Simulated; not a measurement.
# Simulated STM of Co monolayer on Be(0001), started ferromagnetic, part 2 of 3

Aim: Tersoff-Hamann images and vacuum spectra of Co monolayer on Be(0001), started ferromagnetic.

Plane-wave DFT, PBE, built-in PAW (the session's first sound run).

So far, work function, upper face (eV): step 2 (relaxation) 5.14.

## Step 3: Band densities for the images

This step: plane-wave DFT, PBE, built-in PAW; Tersoff-Hamann images.

In the Tersoff-Hamann model the current follows the density of the states between the Fermi level and the bias, at the tip's place. That density is a faint tail, so the mesh is dense, empty bands are added and converged tightly, and narrow windows give the spectrum.

Contents of input.yaml:

```yaml
crystal:
  lattice:
    - [4.58, 0.0, 0.0]
    - [1.145, 1.9831981747, 0.0]
    - [0.0, 0.0, 24.17686]
  atoms:
    - { symbol: Be, position: [0.0, 0.0, 0.3515758457] }
    - { symbol: Be, position: [0.5, 0.0, 0.3515758457] }
    - { symbol: Be, position: [0.33333333, 0.66666667, 0.4257879228] }
    - { symbol: Be, position: [0.83333333, 0.66666667, 0.4257879228] }
    - { symbol: Be, position: [-4.4e-09, 4.4e-09, 0.5004178271] }
    - { symbol: Be, position: [0.4999999956, 4.4e-09, 0.5004178271] }
    - { symbol: Be, position: [0.3333333266, 0.6666666734, 0.5757110137] }
    - { symbol: Be, position: [0.8333333266, 0.6666666734, 0.5757110137] }
    - { symbol: Co, position: [-7.7e-09, 7.7e-09, 0.6514256416], spin: 3.0 }
    - { symbol: Co, position: [0.4999999923, 7.7e-09, 0.6514256416], spin: 3.0 }
magnetization:
  spin_polarized: true
kpoints:
  mp_grid: { grid: [18, 30, 1] }
hamiltonian:
  xc: pbe
scf:
  occupations: { method: fermi_dirac, width: 0.05 }
  convergence: { dr2_threshold: 1.0e-09 }
  n_extra_bands: 22
efield:
  axis: 3
  dipole_correction: true
  ramp_position: 0.97
  ramp_width: 0.06
output:
  band_densities:
    - { e_range: [-0.2, 0] }
    - { e_range: [-0.7, 0] }
    - { e_range: [-1.5, 0] }
    - { e_range: [0, 0.2] }
    - { e_range: [0, 0.7] }
    - { e_range: [0, 1.5] }
    - { e_range: [-2.0, -1.8] }
    - { e_range: [-1.8, -1.6] }
    - { e_range: [-1.6, -1.4] }
    - { e_range: [-1.4, -1.2] }
    - { e_range: [-1.2, -1.0] }
    - { e_range: [-1.0, -0.8] }
    - { e_range: [-0.8, -0.6] }
    - { e_range: [-0.6, -0.4] }
    - { e_range: [-0.4, -0.2] }
    - { e_range: [0.2, 0.4] }
    - { e_range: [0.4, 0.6] }
    - { e_range: [0.6, 0.8] }
    - { e_range: [0.8, 1.0] }
    - { e_range: [1.0, 1.2] }
    - { e_range: [1.2, 1.4] }
    - { e_range: [1.4, 1.6] }
    - { e_range: [1.6, 1.8] }
    - { e_range: [1.8, 2.0] }
  band_residual_tolerance: 0.0001
  dos: { projected: true, e_range: [-5, 4] }
  write_potential: true
  write_density: true
  volumetric_format: npy
```

Run with:

```console
$ dft run input.yaml --threads 4 --pin off --max-ram 6144MiB --backend cpu --events-out ev --progress --plain --runs-dir out
```

Numbers of over 12 decimals in the logs are rounded to 6 here.

The log of the run:

```text
Warning: crystal.symmetry: narrowed to the stabiliser of the k-point mesh — unitary ops 4 → 2; excluded 2 operations that carry a point of the 18×30×1 mesh (shift [0, 0, 0]) off the mesh (the run samples exactly the mesh kpoints.mp_grid names, as under crystal.symmetry.detect: false, and its converged state has the mesh's symmetry, not the crystal's; ε∞, the Born charges and the force constants of a linear response (`dielectric:` by the response, `phonons.method: dfpt`) are averaged over those of the crystal's operations that the state keeps within a tolerance, where `mesh_tensors`, `unaveraged_element` or `gamma_mean_max_change_ev_ang2` stands beside them; [rest of the remark cut]
[...]
Crystal: 10 atoms, lattice volume = 219.600 Å³
Basis set: ecut = 420 eV, 4315 PW (Γ)
Bands: 47, of which v1, the nominal top of the filled ones, is band 25 counted from 1 (24 counted from 0)
Symmetry: 2 space group operations
k-points: 272 of 540 (time reversal used)
[...]
Starting moments: Σ|m| = 6 μB on 2 of 10 sites
[...]
SCF iter   1: F=—  HF=-10993.743000 eV  |F-HF|=—  |Δ(HF+E_count)|=         —  Δρ=7.90e-2 (↑7.90e-2 ↓2.89e-2)  dr2=2.16e1  dr2_m=5.27e0  M=3.371 μB ∫|m|=3.584 μB  β_m=0.68  ethr=3.10e-3  p=0.000 e·Å  D=1.19e-6 V/Å  ΔV_dip=-0.00 eV  dr2_dipole=2.71e0  V_vac-E_F(+/−)=8.50/8.50 eV  ⟨swp⟩=11.4  Hψ=192270  notcnv=0  defer=2876
[...]
SCF iter  16: F=-10991.957569 eV  HF=-10991.957569 eV  |F-HF|=2.91e-11  |Δ(HF+E_count)|=  6.00e-11  Δρ=7.78e-8 (↑2.81e-8 ↓7.78e-8)  dr2=3.43e-11  dr2_m=1.69e-12  M=2.145 μB ∫|m|=2.542 μB  ethr=2.00e-12  p=0.006 e·Å  D=4.54e-3 V/Å  ΔV_dip=-0.11 eV  dr2_dipole=8.93e-12  V_vac-E_F(+/−)=5.15/5.26 eV  ⟨swp⟩=21.2  Hψ=194574  notcnv=0
SCF 1 converged in 16 iterations: F = -10991.957569 eV  dr2 = 3.43e-11
[...]
SCF converged after 16 iterations
Magnetization: 2.1452 μB (26.0726 up, 23.9274 down)
Absolute magnetization: 2.5436 μB (∫|ρ↑−ρ↓|, with the PAW one-centre terms)
[...]
Per-site moments (μB) at R_I (Å): [(-0.00266595, 0.919351), (-0.00266595, 0.919351), (-0.00162516, 0.919351), (-0.00162516, 0.919351), (0.012141, 0.922709), (0.012141, 0.922709), (-0.010021, 0.928053), (-0.010021, 0.928053), (1.111195, 0.931457), (1.111195, 0.931457)]
Free energy (F): -10991.957569 eV
[...]
Internal energy: -10991.911947 eV  (E = F + TS)
E sigma→0 (E₀):  -10991.934758 eV
Entropy (-TS):   -0.045622 eV (-4.562 meV/atom)
Fermi energy:    0.947923 eV
Dipole field:    D = 0.004532 V/Å  (p = 0.005499 e·Å, saw-weighted, corrected)
Work function:   Φ+ = 5.1545 eV   Φ− = 5.2640 eV
[...]
--- Band table (eV; the first three rows and the last of 544) ---
  k-point 0 ↑: bands = [... 21 lower, -1.0029, -0.3369, -0.3282, 0.2014, 0.2019, 0.2405, 1.3059, 2.0339, ... 18 higher]
  k-point 1 ↑: bands = [... 21 lower, -0.9426, -0.4319, -0.3621, 0.1955, 0.2378, 0.3223, 1.1074, 2.2049, ... 18 higher]
  k-point 2 ↑: bands = [... 21 lower, -0.7630, -0.6289, -0.4343, 0.1778, 0.1916, 0.5708, 0.7790, 2.4950, ... 18 higher]
  k-point 271 ↓: bands = [... 21 lower, 0.1220, 0.5705, 0.5705, 2.1739, 2.1739, 3.5402, 3.5402, 4.2921, ... 18 higher]
--- Band densities, each state counted as filled ---
  window                                       electrons  max residual (eV)  cut levels
  e_range: [-0.2, 0]                 0.477778 + 0.577778             6.9e-6           0
  e_range: [-0.7, 0]                 1.285185 + 1.659259             6.9e-6           0
  e_range: [-1.5, 0]                 4.224074 + 4.438889             6.9e-6           0
  e_range: [0, 0.2]                  0.381481 + 0.640741             1.3e-5           0
  e_range: [0, 0.7]                  1.027778 + 2.400000             4.9e-5           0
  e_range: [0, 1.5]                  1.729630 + 3.483333             5.0e-5           0
  e_range: [-2, -1.8]                0.672222 + 0.631481             5.2e-6           0
  e_range: [-1.8, -1.6]              0.707407 + 0.655556             5.2e-6           0
  e_range: [-1.6, -1.4]              0.718519 + 0.933333             5.0e-6           0
  e_range: [-1.4, -1.2]              0.848148 + 0.803704             5.2e-6           0
  e_range: [-1.2, -1]                0.700000 + 0.635185             5.2e-6           0
  e_range: [-1, -0.8]                0.603704 + 0.470370             5.1e-6           0
  e_range: [-0.8, -0.6]              0.494444 + 0.396296             5.1e-6           0
  e_range: [-0.6, -0.4]              0.281481 + 0.462963             4.7e-6           0
  e_range: [-0.4, -0.2]              0.437037 + 0.511111             5.2e-6           0
  e_range: [0.2, 0.4]                0.257407 + 0.518519             1.4e-5           0
  e_range: [0.4, 0.6]                0.262963 + 0.818519             4.9e-5           0
  e_range: [0.6, 0.8]                0.248148 + 0.570370             4.9e-5           0
  e_range: [0.8, 1]                  0.148148 + 0.355556             5.0e-5           0
  e_range: [1, 1.2]                  0.190741 + 0.281481             3.5e-5           0
  e_range: [1.2, 1.4]                0.151852 + 0.212963             4.5e-5           0
  e_range: [1.4, 1.6]                0.196296 + 0.198148             4.8e-5           0
  e_range: [1.6, 1.8]                0.144444 + 0.222222             4.1e-5           0
  e_range: [1.8, 2]                  0.211111 + 0.162963             3.3e-5           0
```

Run time: 4 min. Hardware: 4 threads of Arm Neoverse V2, shared host; peak memory 5.2 GiB; 16 min of CPU time.

Reading the cycles: dr2 is the Hartree energy of the density residual (eV), the measure of convergence; HF is the Harris–Foulkes estimate of the energy, which meets the free energy F at convergence.

This step gave:

```yaml
energy_at_zero_smearing: -10991.9348 eV
total_moment: 2.145 μB
work_function_upper_face: 5.154 eV
work_function_lower_face: 5.264 eV
dipole_along_the_normal: 0.005499 e·Å
decay_constant_at_minus_0p2_v: 1.184 Å⁻¹
decay_constant_at_minus_0p7_v: 1.196 Å⁻¹
decay_constant_at_minus_1p5_v: 1.276 Å⁻¹
decay_constant_at_plus_0p2_v: 1.169 Å⁻¹
decay_constant_at_plus_0p7_v: 1.180 Å⁻¹
decay_constant_at_plus_1p5_v: 1.117 Å⁻¹
step_between_the_vacuum_levels: -0.1095 eV
```

Tip height over the top atom over a1 and a2. Constant current at the density 1.598e-05 e/Å^3, sample bias +0.2 V.

Ten even steps from '_' (3.491 Å) to '@' (3.507 Å):
```
@@@@%%**++++**%%@@@@%%**++++**%%
@@@@%%**++++**%%@@@@%%**++++**%%
%%%%%%##******##%%%%%%##******##
######**********######**********
********************************
++====++******++++====++******++
==------++****++==------++****++
--....::==++**++--....::==++**++
--..__..--++****--..__..--++****
==..____::++****==..____::++****
++--____..==**##++--____..==**##
**==..__..==**%%**==..__..==**%%
%%++::....==##%%%%++::....==##%%
@@##==::::==##@@@@##==::::==##@@
@@%%++----==##@@@@%%++----==##@@
@@@@##++==++##@@@@@@##++==++##@@
```
Columns: a1 from 0 to 0.938; rows upwards: a2 from 0 to 0.938.

Tip height over the top atom over a1 and a2. Constant current at the density 6.923e-05 e/Å^3, sample bias +0.7 V.

Values in Å, 16 rows by 16 columns:
```
3.508 3.507 3.504 3.499 3.497 3.498 3.502 3.506 3.508 3.507 3.504 3.499 3.497 3.498 3.502 3.506
3.507 3.507 3.504 3.500 3.497 3.497 3.500 3.504 3.507 3.507 3.504 3.500 3.497 3.497 3.500 3.504
3.505 3.506 3.504 3.500 3.497 3.496 3.499 3.502 3.505 3.506 3.504 3.500 3.497 3.496 3.499 3.502
3.503 3.504 3.503 3.500 3.497 3.496 3.497 3.500 3.503 3.504 3.503 3.500 3.497 3.496 3.497 3.500
3.501 3.502 3.502 3.499 3.497 3.496 3.496 3.498 3.501 3.502 3.502 3.499 3.497 3.496 3.496 3.498
3.499 3.500 3.500 3.499 3.497 3.496 3.496 3.497 3.499 3.500 3.500 3.499 3.497 3.496 3.496 3.497
3.498 3.498 3.498 3.498 3.497 3.496 3.496 3.497 3.498 3.498 3.498 3.498 3.497 3.496 3.496 3.497
3.497 3.497 3.497 3.497 3.497 3.497 3.497 3.497 3.497 3.497 3.497 3.497 3.497 3.497 3.497 3.497
3.498 3.497 3.496 3.496 3.497 3.498 3.498 3.498 3.498 3.497 3.496 3.496 3.497 3.498 3.498 3.498
3.499 3.497 3.496 3.496 3.497 3.499 3.500 3.500 3.499 3.497 3.496 3.496 3.497 3.499 3.500 3.500
3.501 3.498 3.496 3.496 3.497 3.499 3.502 3.502 3.501 3.498 3.496 3.496 3.497 3.499 3.502 3.502
3.503 3.500 3.497 3.496 3.497 3.500 3.503 3.504 3.503 3.500 3.497 3.496 3.497 3.500 3.503 3.504
3.505 3.502 3.498 3.496 3.497 3.500 3.504 3.506 3.505 3.502 3.498 3.496 3.497 3.500 3.504 3.506
3.507 3.504 3.500 3.497 3.497 3.500 3.504 3.507 3.507 3.504 3.500 3.497 3.497 3.500 3.504 3.507
3.508 3.506 3.502 3.498 3.497 3.500 3.504 3.507 3.508 3.506 3.502 3.498 3.497 3.500 3.504 3.507
3.509 3.507 3.503 3.499 3.497 3.499 3.503 3.507 3.509 3.507 3.503 3.499 3.497 3.499 3.503 3.507
```
Columns: a1 from 0 to 0.938; rows upwards: a2 from 0 to 0.938.

Tip height over the top atom over a1 and a2. Constant current at the density 1.347e-05 e/Å^3, sample bias -0.2 V.

Ten even steps from '_' (3.492 Å) to '@' (3.506 Å):
```
@@@@##**++++##%%@@@@##**++++##%%
%%@@####**++####%%@@####**++####
########****############****####
########**##############**######
**++++++**####****++++++**####**
++====++++**##**++====++++**##**
++--::--++**##**++--::--++**##**
++::..::==++##**++::..::==++##**
++::__..::++##**++::__..::++##**
++::____::++####++::____::++####
**--..__..==####**--..__..==####
##++::__..==##%%##++::__..==##%%
%%**--....==##%%%%**--....==##%%
@@##++::::==##@@@@##++::::==##@@
@@%%**==--==##@@@@%%**==--==##@@
@@@@##++==++##%%@@@@##++==++##%%
```
Columns: a1 from 0 to 0.938; rows upwards: a2 from 0 to 0.938.

Density over a1 and a2. Constant height 3.5 Å over the top atom, sample bias +1.5 V, tip polarisation 0.4 along the up spin.

Ten even steps from '0' (2.72 × 1e-4 e/Å³) to '9' (2.75 × 1e-4 e/Å³):
```
9963124899631248
8863113688631136
7763102577631025
5653101356531013
4543000245430002
2432100124321001
2222100122221001
1221111112211111
2111112221111122
2211123322111233
4211234442112344
5421235654212356
7521246775212467
8742246887422468
9842136998421369
9852125898521258
```
Columns: a1 from 0 to 0.938; rows upwards: a2 from 0 to 0.938.

Local density of states 4 A over the top atom against energy, zero at the Fermi level; values in e/(Å³ eV):

| energy (eV) | mean over the cell | over the first top atom | over the second top atom | over Co (atom 9) | over Be (atom 7) |
| --- | --- | --- | --- | --- | --- |
| -1.90 | 1.2e-5 | 1.2e-5 | 1.2e-5 | 1.2e-5 | 1.2e-5 |
| -1.70 | 1.7e-5 | 1.7e-5 | 1.7e-5 | 1.7e-5 | 1.7e-5 |
| -1.50 | 3.9e-5 | 3.9e-5 | 3.9e-5 | 3.9e-5 | 3.9e-5 |
| -1.30 | 7.2e-5 | 7.2e-5 | 7.2e-5 | 7.2e-5 | 7.2e-5 |
| -1.10 | 6.0e-5 | 6.0e-5 | 6.0e-5 | 6.0e-5 | 6.0e-5 |
| -0.90 | 1.8e-6 | 1.8e-6 | 1.8e-6 | 1.8e-6 | 1.9e-6 |
| -0.70 | 3.9e-6 | 3.9e-6 | 3.9e-6 | 3.9e-6 | 4.0e-6 |
| -0.50 | 9.0e-6 | 9.0e-6 | 9.0e-6 | 9.0e-6 | 9.1e-6 |
| -0.30 | 1.5e-5 | 1.6e-5 | 1.6e-5 | 1.6e-5 | 1.5e-5 |
| -0.10 | 2.1e-5 | 2.1e-5 | 2.1e-5 | 2.1e-5 | 2.1e-5 |
| 0.10 | 2.5e-5 | 2.5e-5 | 2.5e-5 | 2.5e-5 | 2.5e-5 |
| 0.30 | 2.6e-5 | 2.7e-5 | 2.7e-5 | 2.7e-5 | 2.6e-5 |
| 0.50 | 3.3e-5 | 3.3e-5 | 3.3e-5 | 3.3e-5 | 3.2e-5 |
| 0.70 | 5.4e-5 | 5.4e-5 | 5.4e-5 | 5.4e-5 | 5.4e-5 |
| 0.90 | 6.7e-5 | 6.7e-5 | 6.7e-5 | 6.7e-5 | 6.7e-5 |
| 1.10 | 9.6e-5 | 9.6e-5 | 9.6e-5 | 9.6e-5 | 9.6e-5 |
| 1.30 | 7.4e-5 | 7.4e-5 | 7.4e-5 | 7.4e-5 | 7.4e-5 |
| 1.50 | 9.3e-5 | 9.3e-5 | 9.3e-5 | 9.3e-5 | 9.3e-5 |
| 1.70 | 8.4e-5 | 8.4e-5 | 8.4e-5 | 8.4e-5 | 8.4e-5 |
| 1.90 | 8.5e-5 | 8.6e-5 | 8.6e-5 | 8.6e-5 | 8.5e-5 |

The spin polarisation of the vacuum states at 4 A by energy, zero at the Fermi level:

| energy (eV) | mean over the cell | over the first top atom | over the second top atom | over Co (atom 9) | over Be (atom 7) |
| --- | --- | --- | --- | --- | --- |
| -1.90 | 0.614 | 0.626 | 0.626 | 0.626 | 0.608 |
| -1.70 | 0.488 | 0.503 | 0.503 | 0.503 | 0.482 |
| -1.50 | -0.460 | -0.459 | -0.459 | -0.459 | -0.461 |
| -1.30 | -0.745 | -0.745 | -0.745 | -0.745 | -0.745 |
| -1.10 | -0.974 | -0.974 | -0.974 | -0.974 | -0.973 |
| -0.90 | -0.144 | -0.142 | -0.142 | -0.142 | -0.125 |
| -0.70 | 0.487 | 0.514 | 0.514 | 0.514 | 0.488 |
| -0.50 | 0.783 | 0.795 | 0.795 | 0.795 | 0.767 |
| -0.30 | 0.848 | 0.853 | 0.853 | 0.853 | 0.840 |
| -0.10 | 0.884 | 0.884 | 0.884 | 0.884 | 0.873 |
| 0.10 | 0.902 | 0.897 | 0.897 | 0.897 | 0.894 |
| 0.30 | 0.907 | 0.901 | 0.901 | 0.901 | 0.910 |
| 0.50 | 0.834 | 0.815 | 0.815 | 0.815 | 0.847 |
| 0.70 | 0.569 | 0.567 | 0.567 | 0.567 | 0.573 |
| 0.90 | -0.148 | -0.148 | -0.148 | -0.148 | -0.147 |
| 1.10 | -0.162 | -0.163 | -0.163 | -0.163 | -0.162 |
| 1.30 | -0.304 | -0.305 | -0.305 | -0.305 | -0.304 |
| 1.50 | -0.120 | -0.120 | -0.120 | -0.120 | -0.120 |
| 1.70 | -0.475 | -0.475 | -0.475 | -0.475 | -0.475 |
| 1.90 | -0.0636 | -0.0628 | -0.0628 | -0.0628 | -0.0640 |

States from -1.5 to 0 eV. Table of planar mean of the window's density by height over the top atom:

| height over the top atom (Å) | planar mean of the window's density (e/Å³) |
| --- | --- |
| 1.50 | 0.0191 |
| 1.75 | 0.0108 |
| 2.00 | 0.00597 |
| 2.25 | 0.00327 |
| 2.50 | 0.00178 |
| 2.75 | 9.6e-4 |
| 3.00 | 5.2e-4 |
| 3.25 | 2.8e-4 |
| 3.50 | 1.5e-4 |
| 3.75 | 7.9e-5 |
| 4.00 | 4.2e-5 |
| 4.25 | 2.2e-5 |
| 4.50 | 1.2e-5 |
| 4.75 | 6.1e-6 |
| 5.00 | 3.2e-6 |
| 5.25 | 1.7e-6 |
| 5.50 | 8.6e-7 |
| 5.75 | 4.5e-7 |
| 6.00 | 2.4e-7 |
| 6.25 | 1.2e-7 |
| 6.50 | 6.5e-8 |
| 6.75 | 3.4e-8 |

Projected DOS per atom over height of the atomic layer and energy from the Fermi level. Layers: Be2 Be2 Be2 Be2 Co2 from below.

Ten even steps from '0' (0.01 states/eV) to '9' (2.67 states/eV), each cell a mean:
```
00000
00000
00000
00000
00001
00001
00001
00002
00005
00006
00005
00005
00008
00009
00007
00008
00007
00005
00005
00004
00003
00002
```
Columns: height of the atomic layer (Å) from 8.5 to 15.7; rows upwards: energy from the Fermi level (eV) from -4.97 to 3.92.

Site moment by atom:

| atom | site moment (μB) |
| --- | --- |
| Be1 | 0.00 |
| Be2 | 0.00 |
| Be3 | 0.00 |
| Be4 | 0.00 |
| Be5 | 0.01 |
| Be6 | 0.01 |
| Be7 | -0.01 |
| Be8 | -0.01 |
| Co9 | 1.11 |
| Co10 | 1.11 |

Spin density in the ca plane at fractional y = 0.000, with atoms of Be and Co within 0.2 Å of it.

Ten even steps from '0' (0.0 e/Å³) to '9' (3.0 e/Å³), each cell a mean:
```
00000000000000000000000154100000000000000000
00000000000000000000000000000000000000000000
00000000000000000000000000000000000000000000
00000000000000000000000000000000000000000000
00000000000000000000000021000000000000000000
00000000000000000000000198100000000000000000
00000000000000000000000154100000000000000000
00000000000000000000000000000000000000000000
00000000000000000000000000000000000000000000
00000000000000000000000000000000000000000000
00000000000000000000000011000000000000000000
00000000000000000000000298100000000000000000
```
Columns run along c (16.0 Å, from fractional 0.28 to 0.94 of the cell), rows up along a (4.6 Å). Atoms in or near the plane, at fractional coordinates: Be at (0.35, 0.00), Be at (0.35, 0.50), Be at (0.50, 0.00), Be at (0.50, 0.50), Co at (0.65, 0.00), Co at (0.65, 0.50).

Band density in the ca plane at fractional y = 0.000, with atoms of Be and Co within 0.2 Å of it.

Ten steps, logarithmic in the rise over the least value, from '0' (0.00 × 1e-1 Å⁻³) to '9' (8.29 × 1e-1 Å⁻³), each cell a mean:
```
00110001111000001111002588420000000000000000
00111000110000000011001244210000000000000000
00011000000000000011000111100000000000000000
00011000010000000011001122210000000000000000
00111000110000001111001466410000000000000000
00110011111000001111002699520000000000000000
00110001111000001111002588420000000000000000
00111000110000000111001344210000000000000000
00011000000000000011000111100000000000000000
00011000010000000011001122210000000000000000
00111000110000001111001466410000000000000000
00110011111000001111002699520000000000000000
```
Columns run along c (16.0 Å, from fractional 0.28 to 0.94 of the cell), rows up along a (4.6 Å). Atoms in or near the plane, at fractional coordinates: Be at (0.35, 0.00), Be at (0.35, 0.50), Be at (0.50, 0.00), Be at (0.50, 0.50), Co at (0.65, 0.00), Co at (0.65, 0.50).

Band density in the ca plane at fractional y = 0.000, with atoms of Be and Co within 0.2 Å of it.

Ten steps, logarithmic in the rise over the least value, from '0' (0.0 Å⁻³) to '9' (2.1 Å⁻³), each cell a mean:
```
00111111111111001111002588520000000000000000
00111111111111000111001344210000000000000000
00111111110000000011000111110000000000000000
00111111111001000111001222210000000000000000
00111111111111001111001466410000000000000000
00111011111111001111002699520000000000000000
00111111111111001111002588520000000000000000
00111111111111000111001344310000000000000000
00111111110000000011000111110000000000000000
00111111111001000011001122210000000000000000
00111111111111001111001466410000000000000000
00111011111111001111002699520000000000000000
```
Columns run along c (16.0 Å, from fractional 0.28 to 0.94 of the cell), rows up along a (4.6 Å). Atoms in or near the plane, at fractional coordinates: Be at (0.35, 0.00), Be at (0.35, 0.50), Be at (0.50, 0.00), Be at (0.50, 0.50), Co at (0.65, 0.00), Co at (0.65, 0.50).

By hand: a state at energy E under a flat barrier decays with κ = 0.512 √(barrier in eV) Å⁻¹. For the window at +0.2 V the mean barrier is 5.15 − (+0.10) = 5.05 eV, so κ = 1.15 Å⁻¹ for states at the zone centre; the fit gives 1.17 Å⁻¹. The two agree.

Over the biases and setpoints the corrugation runs from 0.0034 to 0.016 Å.

[end of part 2 of 3]

[Logs are printed without paths, hosts, clocks, repeated set-up lines and the standing remarks that a program may print on its own settings, such as how far it seeks lower states.]

[Hosts, paths, dates, database ids (printed as entryN), source tags and the programs' standing remarks are cut or masked in the printed files.]
